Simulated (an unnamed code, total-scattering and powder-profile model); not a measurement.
## Cell from a noisy scan: ZnAs2Rh2

Simulated profile: kinematic lines, pseudo-Voigt shape with a Gaussian part from the instrument and a Lorentzian part 0.9λ/(D cos θ) + 4ε tan θ from the sample; no absorption or asymmetry.

Set-up: Cu Kα1 X-rays, λ = 1.5406 Å; 10° to 80° in steps of 0.02°; instrument width H² = U tan²θ + V tan θ + W with U = 0.0288, V = -0.00709, W = 0.00362 deg²; strongest peak 3000 counts, Poisson noise, background 5 % of it at low angle. The phase is pure ZnAs2Rh2. A made-up structure: cell and coordinates come from a PBE relaxation of a made-up starting structure. Peaks picked from the smoothed scan:

```csv
2θ (°),height,FWHM (°)
19.532,48.9,0.080
22.448,5.9,0.084
34.947,100.0,0.093
35.988,49.6,0.093
39.666,3.7,0.119
41.022,76.9,0.100
45.818,13.0,0.111
49.682,32.1,0.120
54.623,5.6,0.131
55.688,17.8,0.132
58.399,3.4,0.144
59.409,17.3,0.138
63.163,4.0,0.141
68.940,11.0,0.152
70.520,4.4,0.128
70.809,11.8,0.175
71.462,3.2,0.143
```

Picked widths are read at half the prominence, so those of peaks with close neighbours or at the end of the range are artefacts.

**Task.** Index the well-separated peaks and refine the cell.

On tetragonal axes (1/d² = (h² + k²)/a² + l²/c²) the peaks free of neighbours at other d are 19.532° = 002, 22.448° = 101, 34.947° = 112, 35.988° = 103, 39.666° = 004, 41.022° = 200, 45.818° = 202, 49.682° = 114, 54.623° = 105, 55.688° = 213, 58.399° = 204, 59.409° = 220, 63.163° = 222, 68.940° = 116, 71.462° = 303. Least squares on the picked positions gives a = 4.3968 Å, c = 9.0819 Å, r.m.s. 0.0057° in 2θ. The other picked peaks are weak, overlap or lie at the end of the range, and are left out of the fit.

The simulation used a = 4.3968 Å, c = 9.0824 Å in I4/mmm, with microstrain 0.0005; 25 lines above 0.2 % of the strongest lie in the range and 17 maxima were picked. The fitted edges miss the true ones by up to 0.0005 Å.

All indices obey h+k+l=2n, so the lattice is body-centred (I). The space group sets no further condition on zones or rows. Absences alone leave I4, I-4, I4/m, I422, I4mm, I-4m2, I-42m and I4/mmm; intensities must choose among them.

Cost of the run (unnamed code, cell relaxation, PBE, ZnAs2Rh2, 5 atoms, k-mesh 10×10×10, cutoff 420 eV): 68 s of wall time on 4 threads of Arm Neoverse V2, shared host.

[Logs are printed without paths, hosts, clocks, repeated set-up lines and the standing remarks that a program may print on its own settings, such as how far it seeks lower states.]

[A formula made up here can match a known compound.]
